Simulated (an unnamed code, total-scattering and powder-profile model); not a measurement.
## BaTi₃Ni: G(r) from the structure

Space group I-4m2 (no. 119), a = 4.4699 Å, c = 11.5607 Å.

```csv
site,atom,x,y,z
2a,Ba,0,0,0
2d,Ni,1/2,0,1/4
2c,Ti,0,1/2,1/4
4e,Ti,0,0,0.3456
```

A made-up structure: cell and coordinates come from a PBE relaxation of a made-up starting structure.

G(r) = 4πr[ρ(r) − ρ₀] is calculated in real space: each pair gives a Gaussian of variance (Ui + Uj)(1 − δ₂/r² + Qbroad²r²) and weight bi bj/⟨b⟩², damped by exp(−(Qdamp r)²/2) and cut at Qmax. Settings: X-ray weights (bi = Z), Uiso Ba 0.0056, Ni 0.0055, Ti 0.0078 Å², Qmax 25 Å⁻¹, Qdamp 0.045 Å⁻¹, Qbroad 0.017 Å⁻¹, δ₂ 2.5 Å², r up to 10.0 Å.

Q: Where are the maxima of G(r), and which pairs make the first ones?

| maximum (Å) | G (Å⁻²) | heaviest pairs near it |
| --- | --- | --- |
| 2.49 | 1.9 | Ni–Ti 2.493 Å, 4 per Ni on average; Ti–Ti 2.493 Å, 2.7 per Ti on average |
| 3.15 | -0.4 | Ni–Ti 3.161 Å, 4 per Ni on average |
| 3.64 | 8.1 | Ba–Ti 3.630 to 3.653 Å, 12 per Ba on average; Ba–Ni 3.653 Å, 4 per Ba on average |

Weights bi bj/⟨b⟩² an atom pair: Ba–Ba 3.48, Ba–Ni 1.74, Ba–Ti 1.37, Ni–Ni 0.87, Ni–Ti 0.68, Ti–Ti 0.54.

Maxima of clear prominence from the shortest distance on, r in Å (G in Å⁻²): 2.49 (1.9), 3.15 (-0.4), 3.64 (8.1), 4.47 (1.7), 5.14 (1.0), 5.78 (4.3), 6.60 (2.2), 7.31 (5.9), 8.14 (-1.9), 8.56 (2.0), 9.12 (4.6), 9.69 (2.5).

r in Å, G in Å⁻²: 0.90 -0.5, 1.00 -0.5, 1.10 -0.6, 1.20 -0.6, 1.30 -0.7, 1.40 -0.7, 1.50 -0.8, 1.60 -0.9, 1.70 -0.9, 1.80 -1.0, 1.90 -1.0, 2.00 -1.1, 2.10 -1.1, 2.20 -1.2, 2.30 -0.9, 2.40 0.8, 2.50 1.9, 2.60 0.4, 2.70 -1.3, 2.80 -1.4, 2.90 -1.6, 3.00 -1.2, 3.10 -0.5, 3.20 -0.5, 3.30 -1.1, 3.40 -1.2, 3.50 2.1, 3.60 7.3, 3.70 6.9, 3.80 1.9, 3.90 -0.3, 4.00 -0.7, 4.10 -1.5, 4.20 -1.9, 4.30 -1.2, 4.40 0.9, 4.50 1.5, 4.60 -0.7, 4.70 -2.1, 4.80 -2.4, 4.90 -2.2, 5.00 -0.7, 5.10 0.8, 5.20 0.6, 5.30 -1.3, 5.40 -2.5, 5.50 -2.5, 5.60 -1.0, 5.70 2.8, 5.80 4.2, 5.90 2.1, 6.00 0.1, 6.10 -1.2, 6.20 -1.3, 6.30 -0.4, 6.40 -0.2, 6.50 1.1, 6.60 2.2, 6.70 1.1, 6.80 -0.1, 6.90 -0.8, 7.00 -1.4, 7.10 -0.3, 7.20 3.4, 7.30 5.9, 7.40 4.0, 7.50 0.5, 7.60 -1.9, 7.70 -3.4, 7.80 -3.8, 7.90 -3.7, 8.00 -2.9, 8.10 -2.0, 8.20 -2.0, 8.30 -2.6, 8.40 -1.4, 8.50 1.3, 8.60 1.7, 8.70 -0.3, 8.80 -0.7, 8.90 0.7, 9.00 2.7, 9.10 4.5, 9.20 3.5, 9.30 0.4, 9.40 -1.7, 9.50 -1.1, 9.60 1.3, 9.70 2.5, 9.80 1.7, 9.90 2.4, 10.00 2.8

The run (unnamed code, cell relaxation, PBE, spin-polarised, BaTi3Ni, 5 atoms, k-mesh 8×8×8, cutoff 420 eV) took 2.6 min on 4 threads of Arm Neoverse V2, shared host.

[Logs are printed without paths, hosts, clocks, repeated set-up lines and the standing remarks that a program may print on its own settings, such as how far it seeks lower states.]

[A formula made up here can match a known compound.]
